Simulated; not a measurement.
# Barriers and T(E) in SiC/ZrN, part 4 of 5

Is SiC/ZrN a contact for electrons or for holes? The semiconductor is SiC zinc blende(111), undoped, with its far face capped by hydrogen, and the metal is ZrN rock salt(111), in direct contact. After relaxation the nearest pair at the metal is N–Si at 1.75 Å, along the normal. The common net has a side of 3.097 Å, which strains the semiconductor by +0.0 % and the metal by -4.8 %, against typed lattice constants near PBE's. The first steps treat the bulk crystals alone.

PBE DFT, plane waves, PAW files (the session's first sound run).

So far. Step 4 (Relaxation): The largest force component on a free atom ends at 0.024 eV/Å. The work functions of the outer faces are 3.47 and 7.22 eV. Step 5 (The contact's transmission, atomic planes in the …): The semiconductor's channels close between -0.70 and +0.70 eV. In the worse lead the potential repeats within 22 meV, which the program lets pass.

## Step 6: The contact's transmission, atomic planes in the barrier 10, gap between the electrodes 14.39 Å

Level of this step: PBE DFT, plane waves, PAW files; ballistic transmission by layer matching between semi-infinite leads.

System of this step: SiC/ZrN. The cell holds 49 atoms: 15 C, 15 Si, 9 N, 9 Zr and 1 H. Its edges and angles: a = 3.097 Å, b = 3.097 Å, c = 90.038 Å, α = 90.0°, β = 90.0°, γ = 120.0°. Regions: left electrode, 20 atoms (10 C and 10 Si); barrier, 10 atoms (5 C and 5 Si); right electrode, 18 atoms (9 N and 9 Zr). Vacuum lies along c.

More semiconductor under the metal, by copies of a relaxed pair of planes.

Contents of input.yaml:

```yaml
crystal:
  lattice:
    - [3.097, 0.0, 0.0]
    - [-1.5485, 2.6820806755, 0.0]
    - [0.0, 0.0, 90.037785529]
  atoms:
    - { symbol: C, position: [0.66666667, 0.33333333, 0.1677073676] }
    - { symbol: Si, position: [0.0, 0.0, 0.1747278572] }
    - { symbol: C, position: [0.0, 0.0, 0.195791937] }
    - { symbol: Si, position: [0.33333333, 0.66666667, 0.2028124266] }
    - { symbol: C, position: [0.33333333, 0.66666667, 0.2238765063] }
    - { symbol: Si, position: [0.66666667, 0.33333333, 0.2308969959] }
    - { symbol: C, position: [0.66666667, 0.33333333, 0.2519610757] }
    - { symbol: Si, position: [0.0, 0.0, 0.2589815652] }
    - { symbol: C, position: [0.0, 0.0, 0.280045645] }
    - { symbol: Si, position: [0.33333333, 0.66666667, 0.2870661346] }
    - { symbol: C, position: [0.33333333, 0.66666667, 0.3081302143] }
    - { symbol: Si, position: [0.66666667, 0.33333333, 0.3151507039] }
    - { symbol: C, position: [0.66666667, 0.33333333, 0.3362147837] }
    - { symbol: Si, position: [0.0, 0.0, 0.3432352733] }
    - { symbol: C, position: [0.0, 0.0, 0.364299353] }
    - { symbol: Si, position: [0.33333333, 0.66666667, 0.3713198426] }
    - { symbol: C, position: [0.33333333, 0.66666667, 0.3923839224] }
    - { symbol: Si, position: [0.66666667, 0.33333333, 0.3994044119] }
    - { symbol: C, position: [0.66666667, 0.33333333, 0.4204628075] }
    - { symbol: Si, position: [0.0, 0.0, 0.4274853047] }
    - { symbol: C, position: [0.0, 0.0, 0.4485469343] }
    - { symbol: Si, position: [0.33333333, 0.66666667, 0.4555666833] }
    - { symbol: C, position: [0.33333333, 0.66666667, 0.4766291067] }
    - { symbol: Si, position: [0.66666667, 0.33333333, 0.4836519994] }
    - { symbol: C, position: [0.66666667, 0.33333333, 0.5047313644] }
    - { symbol: Si, position: [0.0, 0.0, 0.511754257] }
    - { symbol: C, position: [0.0, 0.0, 0.532833622] }
    - { symbol: Si, position: [0.33333333, 0.66666667, 0.5398565147] }
    - { symbol: C, position: [0.33333333, 0.66666667, 0.5609358797] }
    - { symbol: Si, position: [0.66666667, 0.33333333, 0.5678577571] }
    - { symbol: "N", position: [0.66666667, 0.33333333, 0.5873272167] }
    - { symbol: Zr, position: [0.0, 0.0, 0.6008899444] }
    - { symbol: "N", position: [0.33333333, 0.66666667, 0.6148243892] }
    - { symbol: Zr, position: [0.66666667, 0.33333333, 0.6301367449] }
    - { symbol: "N", position: [0.0, 0.0, 0.6454491007] }
    - { symbol: Zr, position: [0.33333333, 0.66666667, 0.6607614564] }
    - { symbol: "N", position: [0.66666667, 0.33333333, 0.6760738122] }
    - { symbol: Zr, position: [0.0, 0.0, 0.6913861679] }
    - { symbol: "N", position: [0.33333333, 0.66666667, 0.7066985236] }
    - { symbol: Zr, position: [0.66666667, 0.33333333, 0.7220108794] }
    - { symbol: "N", position: [0.0, 0.0, 0.7373232351] }
    - { symbol: Zr, position: [0.33333333, 0.66666667, 0.7526355909] }
    - { symbol: "N", position: [0.66666667, 0.33333333, 0.7679479466] }
    - { symbol: Zr, position: [0.0, 0.0, 0.7832603024] }
    - { symbol: "N", position: [0.33333333, 0.66666667, 0.7985726581] }
    - { symbol: Zr, position: [0.66666667, 0.33333333, 0.8138850139] }
    - { symbol: "N", position: [0.0, 0.0, 0.8291973696] }
    - { symbol: Zr, position: [0.33333333, 0.66666667, 0.8445097254] }
    - { symbol: H, position: [0.66666667, 0.33333333, 0.1554902746] }
kpoints:
  mp_grid: { grid: [12, 12, 1] }
scf:
  occupations: { method: fermi_dirac, width: 0.1 }
  max_iter: 150
hamiltonian:
  xc: pbe
efield:
  axis: 3
  dipole_correction: true
output:
  transmission:
    kmesh: [18, 18]
    e_range: [-2.5, 2.5]
    de: 0.05
    leads: [[8, 10], [39, 41]]
  dos: { projected: true, e_range: [-6, 5], de: 0.05 }
  write_potential: true
  write_density: true
  volumetric_format: npy
```

Started as:

```console
$ dft run input.yaml --threads 4 --pin off --max-ram 12288MiB --backend cpu --events-out ev --progress --plain --runs-dir out
```

Numbers of over 12 decimals in the logs are rounded to 6 here.

Output:

```text
[...]
Crystal: 49 atoms, lattice volume = 747.890 Å³
Basis set: ecut = 420 eV, 14521 PW (Γ)
Bands: 186, of which v1, the nominal top of the filled ones, is band 137 counted from 1 (136 counted from 0)
Symmetry: 6 space group operations
[...]
k-points: 19 of 144 (time reversal used)
[...]
SCF iter   1: F=—  HF=-54462.136045 eV  |F-HF|=—  |Δ(HF+E_count)|=         —  Δρ=9.26e-3  dr2=9.27e1  ethr=1.77e-3  p=-0.110 e·Å  D=-2.66e-2 V/Å  ΔV_dip=2.40 eV  dr2_dipole=2.10e1  V_vac-E_F(+/−)=5.60/3.20 eV  ⟨swp⟩=8.9  Hψ=18289  notcnv=0  defer=305
[...]
SCF iter  18: F=-54461.659734 eV  HF=-54461.659734 eV  |F-HF|=2.33e-9  |Δ(HF+E_count)|=   4.16e-8  Δρ=1.34e-6  dr2=2.97e-8  ethr=3.65e-11  p=-0.045 e·Å  D=-1.10e-2 V/Å  ΔV_dip=0.99 eV  dr2_dipole=6.26e-9  V_vac-E_F(+/−)=4.50/3.51 eV  ⟨swp⟩=27.4  Hψ=18210  notcnv=0
SCF 1 converged in 18 iterations: F = -54461.659734 eV  dr2 = 2.97e-8
[...]
transmission: 231 of 2294 steps passed
transmission: 459 of 2294 steps passed
[...]
transmission: 2294 of 2294 steps passed
[...]
SCF converged after 18 iterations
Free energy (F): -54461.659734 eV
[...]
Internal energy: -54461.435148 eV  (E = F + TS)
E sigma→0 (E₀):  -54461.547441 eV
Entropy (-TS):   -0.224586 eV (-4.583 meV/atom)
Fermi energy:    8.127755 eV
Dipole field:    D = -0.011031 V/Å  (p = -0.045594 e·Å, saw-weighted, corrected)
Work function:   Φ+ = 4.4983 eV   Φ− = 3.5051 eV
[...]
--- Band table (eV; the first three rows and the last of 19) ---
  k-point 0: bands = [... 133 lower, 7.4810, 7.5665, 7.8873, 8.1604, 8.1604, 8.3459, 8.4062, 8.4062, ... 45 higher]
  k-point 1: bands = [... 133 lower, 7.4119, 7.5779, 7.7800, 8.0442, 8.2534, 8.3394, 8.4231, 8.5678, ... 45 higher]
  k-point 2: bands = [... 133 lower, 7.1796, 7.2154, 7.5321, 7.9387, 8.1612, 8.4793, 8.6648, 8.8803, ... 45 higher]
  k-point 18: bands = [... 133 lower, 8.1025, 9.0857, 9.1323, 9.1338, 9.2306, 9.2746, 9.2746, 9.5765, ... 45 higher]
--- Transmission ---
  basis      : 73 plane waves across, 62 finite elements along
  points     : 37, standing for a mesh of 18 x 18
[...]
channels       : 0.000000e0 a spin
[...]
slowest decay  : 0.1823 /Å at (0.0000, 0.0000)
[...]
channels       : 1.129630e0 a spin
[...]
slowest decay  : 0.0802 /Å at (0.2778, 0.2778)
  junction   : crystal 0 to crystal 1, 34.07 to 64.83 Å
    transmission   : 0.000000e0 a spin
[...]
```

It took 7.1 min on 4 threads of Arm Neoverse V1, shared host; peak memory 4.7 GiB; 28 min of CPU time.

This step gave:

- free energy: -54461.6597 eV
- Fermi energy: 8.128 eV
- work function, upper face: 4.498 eV
- work function, lower face: 3.505 eV
- dipole moment: -0.04559 e·Å
- dipole field: -0.01103 V/Å

One spin. The transmission, zone mean by energy, zero at the Fermi level:

```tsv
energy (eV)	transmission, zone mean
-2.50	0.165
-2.35	0.193
-2.20	0.244
-2.15	0.242
-2.00	0.239
-1.90	0.249
-1.80	0.199
-1.65	0.124
-1.45	0.0665
-1.30	0.0475
-1.10	0.0276
-0.95	0.0211
-0.80	0.00478
-0.60	0
-0.45	0
-0.25	0
-0.10	0
0.00	0
0.10	0
0.25	0
0.45	0
0.60	0
0.80	9.4e-4
0.95	0.00592
1.10	0.0110
1.30	0.0260
1.45	0.0395
1.65	0.0631
1.80	0.109
2.00	0.162
2.05	0.182
2.15	0.148
2.35	0.0920
2.50	0.125
```

One spin. Open channels, zone mean against energy, zero at the Fermi level:

```tsv
energy (eV)	lower lead	upper lead
-2.400	1.58	0.231
-2.200	1.50	0.287
-2.000	1.35	0.417
-1.800	1.17	0.417
-1.600	0.898	0.565
-1.400	0.620	0.620
-1.200	0.435	0.698
-1.000	0.287	0.772
-0.800	0.120	0.920
-0.600	0	0.994
-0.400	0	1.01
-0.200	0	1.09
0.000	0	1.13
0.200	0	1.31
0.400	0	1.48
0.600	0	1.52
0.800	0.00926	1.57
1.000	0.0648	1.59
1.200	0.120	1.5
1.400	0.139	1.65
1.600	0.176	1.69
1.800	0.306	1.69
2.000	0.306	1.77
2.200	0.361	1.90
2.400	0.472	1.90
```

Projected DOS an atom over height of the atomic layer and energy from the Fermi level. Layers: H C Si C Si C Si C Si C Si C Si C Si C Si C Si C Si C Si C Si C Si C Si C Si N Zr N Zr N Zr N Zr N Zr N Zr N Zr N Zr N Zr; projections on atoms miss part of the total, and the computed bands can run out at the top of the range; a column is the mean of 4 neighbouring layers, the last of those left over.

Values in states/eV, 22 rows by 13 columns, each cell a mean:
```
0.28 0.32 0.34 0.35 0.35 0.34 0.29 0.25 0.75 0.80 0.82 0.74 0.95
0.25 0.35 0.34 0.34 0.34 0.35 0.35 0.27 0.84 0.94 0.94 0.94 0.80
0.17 0.21 0.22 0.22 0.22 0.21 0.21 0.19 0.71 0.85 0.86 0.85 1.71
0.14 0.15 0.13 0.14 0.14 0.13 0.15 0.15 0.67 0.68 0.64 0.69 1.42
0.08 0.13 0.14 0.13 0.13 0.13 0.13 0.12 0.67 0.72 0.74 0.71 1.39
0.04 0.08 0.08 0.08 0.08 0.08 0.08 0.09 0.51 0.55 0.56 0.60 1.51
0.02 0.07 0.07 0.07 0.06 0.07 0.07 0.07 0.44 0.46 0.49 0.55 1.02
0.01 0.03 0.04 0.04 0.04 0.04 0.03 0.04 0.35 0.42 0.39 0.44 0.70
0.00 0.00 0.00 0.01 0.01 0.00 0.00 0.02 0.29 0.36 0.37 0.37 0.73
0.00 0.00 0.00 0.00 0.00 0.00 0.00 0.02 0.27 0.34 0.34 0.33 1.55
0.00 0.00 0.00 0.00 0.00 0.00 0.00 0.02 0.22 0.27 0.26 0.24 1.79
0.08 0.06 0.07 0.07 0.08 0.07 0.06 0.05 0.20 0.24 0.25 0.23 1.17
0.22 0.26 0.26 0.25 0.25 0.27 0.26 0.18 0.16 0.20 0.20 0.19 0.88
0.34 0.44 0.42 0.43 0.43 0.42 0.45 0.44 0.13 0.11 0.12 0.16 0.49
0.46 0.55 0.52 0.53 0.53 0.53 0.54 0.62 0.18 0.09 0.10 0.11 0.17
0.47 0.51 0.54 0.53 0.53 0.53 0.51 0.58 0.18 0.08 0.07 0.06 0.06
0.49 0.53 0.54 0.53 0.54 0.55 0.55 0.57 0.22 0.19 0.18 0.12 0.05
0.42 0.53 0.53 0.54 0.54 0.53 0.52 0.56 0.39 0.44 0.42 0.40 0.20
0.39 0.45 0.43 0.43 0.42 0.43 0.43 0.47 0.66 0.77 0.77 0.74 0.40
0.32 0.37 0.36 0.35 0.36 0.35 0.36 0.42 1.26 1.54 1.48 1.46 0.58
0.36 0.34 0.35 0.36 0.36 0.36 0.34 0.39 1.26 1.04 1.09 1.20 0.48
0.31 0.33 0.34 0.33 0.33 0.32 0.33 0.35 0.70 0.66 0.67 0.75 0.31
```
Columns: height of the atomic layer (Å) from 15.6 to 76.0 (not evenly spaced); rows upwards: energy from the Fermi level (eV) from -6 to 5.

The semiconductor's channels close between -0.70 and +0.70 eV. In the worse lead the potential repeats within 22 meV, which the program lets pass.

## Step 7: The contact's transmission, atomic planes in the barrier 14, gap between the electrodes 19.45 Å

System of this step: SiC/ZrN. The cell holds 53 atoms: 17 C, 17 Si, 9 N, 9 Zr and 1 H. Its edges and angles: a = 3.097 Å, b = 3.097 Å, c = 95.098 Å, α = 90.0°, β = 90.0°, γ = 120.0°. Regions: left electrode, 20 atoms (10 C and 10 Si); barrier, 14 atoms (7 C and 7 Si); right electrode, 18 atoms (9 N and 9 Zr). Vacuum lies along c.

More semiconductor under the metal, by copies of a relaxed pair of planes.

Contents of input.yaml:

```yaml
crystal:
  lattice:
    - [3.097, 0.0, 0.0]
    - [-1.5485, 2.6820806755, 0.0]
    - [0.0, 0.0, 95.0983156283]
  atoms:
    - { symbol: C, position: [0.66666667, 0.33333333, 0.1587830436] }
    - { symbol: Si, position: [0.0, 0.0, 0.1654299472] }
    - { symbol: C, position: [0.0, 0.0, 0.1853731301] }
    - { symbol: Si, position: [0.33333333, 0.66666667, 0.1920200336] }
    - { symbol: C, position: [0.33333333, 0.66666667, 0.2119632165] }
    - { symbol: Si, position: [0.66666667, 0.33333333, 0.2186101201] }
    - { symbol: C, position: [0.66666667, 0.33333333, 0.2385533029] }
    - { symbol: Si, position: [0.0, 0.0, 0.2452002065] }
    - { symbol: C, position: [0.0, 0.0, 0.2651433893] }
    - { symbol: Si, position: [0.33333333, 0.66666667, 0.2717902929] }
    - { symbol: C, position: [0.33333333, 0.66666667, 0.2917334757] }
    - { symbol: Si, position: [0.66666667, 0.33333333, 0.2983803793] }
    - { symbol: C, position: [0.66666667, 0.33333333, 0.3183235621] }
    - { symbol: Si, position: [0.0, 0.0, 0.3249704657] }
    - { symbol: C, position: [0.0, 0.0, 0.3449136486] }
    - { symbol: Si, position: [0.33333333, 0.66666667, 0.3515605522] }
    - { symbol: C, position: [0.33333333, 0.66666667, 0.371503735] }
    - { symbol: Si, position: [0.66666667, 0.33333333, 0.3781506386] }
    - { symbol: C, position: [0.66666667, 0.33333333, 0.3980884397] }
    - { symbol: Si, position: [0.0, 0.0, 0.4047372441] }
    - { symbol: C, position: [0.0, 0.0, 0.4246781071] }
    - { symbol: Si, position: [0.33333333, 0.66666667, 0.4313243095] }
    - { symbol: C, position: [0.33333333, 0.66666667, 0.4512659241] }
    - { symbol: Si, position: [0.66666667, 0.33333333, 0.4579151029] }
    - { symbol: C, position: [0.66666667, 0.33333333, 0.4778727576] }
    - { symbol: Si, position: [0.0, 0.0, 0.4845219364] }
    - { symbol: C, position: [0.0, 0.0, 0.5044795911] }
    - { symbol: Si, position: [0.33333333, 0.66666667, 0.5111287699] }
    - { symbol: C, position: [0.33333333, 0.66666667, 0.5310864246] }
    - { symbol: Si, position: [0.66666667, 0.33333333, 0.5377356034] }
    - { symbol: C, position: [0.66666667, 0.33333333, 0.5576932581] }
    - { symbol: Si, position: [0.0, 0.0, 0.5643424369] }
    - { symbol: C, position: [0.0, 0.0, 0.5843000916] }
    - { symbol: Si, position: [0.33333333, 0.66666667, 0.5908536305] }
    - { symbol: "N", position: [0.33333333, 0.66666667, 0.6092870487] }
    - { symbol: Zr, position: [0.66666667, 0.33333333, 0.622128054] }
    - { symbol: "N", position: [0.0, 0.0, 0.6353209959] }
    - { symbol: Zr, position: [0.33333333, 0.66666667, 0.649818525] }
    - { symbol: "N", position: [0.66666667, 0.33333333, 0.6643160542] }
    - { symbol: Zr, position: [0.0, 0.0, 0.6788135833] }
    - { symbol: "N", position: [0.33333333, 0.66666667, 0.6933111124] }
    - { symbol: Zr, position: [0.66666667, 0.33333333, 0.7078086416] }
    - { symbol: "N", position: [0.0, 0.0, 0.7223061707] }
    - { symbol: Zr, position: [0.33333333, 0.66666667, 0.7368036999] }
    - { symbol: "N", position: [0.66666667, 0.33333333, 0.751301229] }
    - { symbol: Zr, position: [0.0, 0.0, 0.7657987582] }
    - { symbol: "N", position: [0.33333333, 0.66666667, 0.7802962873] }
    - { symbol: Zr, position: [0.66666667, 0.33333333, 0.7947938165] }
    - { symbol: "N", position: [0.0, 0.0, 0.8092913456] }
    - { symbol: Zr, position: [0.33333333, 0.66666667, 0.8237888748] }
    - { symbol: "N", position: [0.66666667, 0.33333333, 0.8382864039] }
    - { symbol: Zr, position: [0.0, 0.0, 0.8527839331] }
    - { symbol: H, position: [0.66666667, 0.33333333, 0.1472160669] }
kpoints:
  mp_grid: { grid: [12, 12, 1] }
scf:
  occupations: { method: fermi_dirac, width: 0.1 }
  max_iter: 150
hamiltonian:
  xc: pbe
efield:
  axis: 3
  dipole_correction: true
output:
  transmission:
    kmesh: [18, 18]
    e_range: [-2.5, 2.5]
    de: 0.05
    leads: [[8, 10], [43, 45]]
  dos: { projected: true, e_range: [-6, 5], de: 0.05 }
  write_potential: true
  write_density: true
  volumetric_format: npy
```

Output:

```text
[...]
Crystal: 53 atoms, lattice volume = 789.925 Å³
Basis set: ecut = 420 eV, 15353 PW (Γ)
Bands: 198, of which v1, the nominal top of the filled ones, is band 145 counted from 1 (144 counted from 0)
Symmetry: 6 space group operations
[...]
k-points: 19 of 144 (time reversal used)
[...]
points     : 37, standing for a mesh of 18 x 18
[...]
channels       : 0.000000e0 a spin
[...]
slowest decay  : 0.1833 /Å at (0.0000, 0.0000)
[...]
channels       : 1.129630e0 a spin
[...]
slowest decay  : 0.0802 /Å at (0.2778, 0.2778)
  junction   : crystal 0 to crystal 1, 36.59 to 69.89 Å
    transmission   : 0.000000e0 a spin
[...]
[key lines of the parts left out:]
SCF converged after 19 iterations
Free energy (F): -56235.979624 eV
Fermi energy:    8.231586 eV
Dipole field:    D = -0.010602 V/Å  (p = -0.046280 e·Å, saw-weighted, corrected)
Work function:   Φ+ = 4.5023 eV   Φ− = 3.4942 eV
```

It took 8.4 min on 4 threads; peak memory 5.2 GiB.

One spin. Transmission, zone mean against energy, zero at the Fermi level:

energy (eV), transmission, zone mean and a bar:
```
   -2.400      0.188 ######################
   -2.200      0.244 #############################
   -2.000      0.239 #############################
   -1.900      0.251 ##############################
   -1.800      0.196 #######################
   -1.600      0.085 ##########
   -1.400      0.061 #######
   -1.200      0.043 #####
   -1.000      0.026 ###
   -0.800      0.005 #
   -0.600      0.000 
   -0.400      0.000 
   -0.200      0.000 
    0.000      0.000 
    0.200      0.000 
    0.400      0.000 
    0.600      0.000 
    0.800      0.001 
    1.000      0.008 #
    1.200      0.018 ##
    1.400      0.034 ####
    1.600      0.056 #######
    1.800      0.108 #############
    2.000      0.166 ####################
    2.050      0.182 ######################
    2.200      0.110 #############
    2.400      0.106 #############
```

The semiconductor's channels close between -0.75 and +0.70 eV. In the worse lead the potential repeats within 22 meV, which the program lets pass.

## Step 8: Side by side

Times are for 4 threads of Arm Neoverse V1, shared host. The series side by side:

```tsv
no.	gap between the electrodes (Å)	potential step in the lower lead (meV)	time	memory (GiB)
1	9.33	2.2	6.1 min	4.1
2	14.39	2.2	7.1 min	4.7
3	19.45	1.6	8.4 min	5.2
```

The runs together. The transmission, zone mean by energy, zero at the Fermi level:

```tsv
energy (eV)	9.33	14.39	19.45
-2.50	0.165	0.165	0.165
-2.35	0.194	0.193	0.193
-2.25	0.214	0.215	0.215
-2.15	0.245	0.242	0.240
-2.10	0.208	0.209	0.208
-1.95	0.246	0.244	0.245
-1.90	0.246	0.249	0.251
-1.80	0.199	0.199	0.196
-1.70	0.132	0.135	0.137
-1.55	0.0924	0.0932	0.0938
-1.40	0.0595	0.0604	0.0612
-1.30	0.0497	0.0475	0.0474
-1.15	0.0395	0.0387	0.0386
-1.00	0.0277	0.0256	0.0255
-0.90	0.0159	0.0112	0.0108
-0.75	0.00225	0.00209	0.00195
-0.60	0	0	0
-0.45	0	0	0
-0.35	0	0	0
-0.20	0	0	0
-0.05	0	0	0
0.00	0	0	0
0.05	0	0	0
0.20	0	0	0
0.35	0	0	0
0.45	0	0	0
0.60	0	0	0
0.75	6.6e-4	6.7e-4	6.5e-4
0.90	0.00321	0.00319	0.00372
1.00	0.00780	0.00772	0.00754
1.15	0.0129	0.0136	0.0140
1.30	0.0261	0.0260	0.0260
1.40	0.0345	0.0342	0.0342
1.55	0.0498	0.0495	0.0497
1.70	0.0703	0.0702	0.0700
1.80	0.108	0.109	0.108
1.95	0.151	0.151	0.151
2.05	0.182	0.182	0.182
2.10	0.179	0.179	0.179
2.25	0.119	0.118	0.118
2.35	0.0914	0.0920	0.0915
2.50	0.125	0.125	0.125
```

(Continued in part 5 of 5.)

[Logs are printed without paths, hosts, clocks, repeated set-up lines and the standing remarks that a program may print on its own settings, such as how far it seeks lower states.]

[Hosts, paths, dates, database ids (printed as entryN), source tags and the programs' standing remarks are cut or masked in the printed files.]
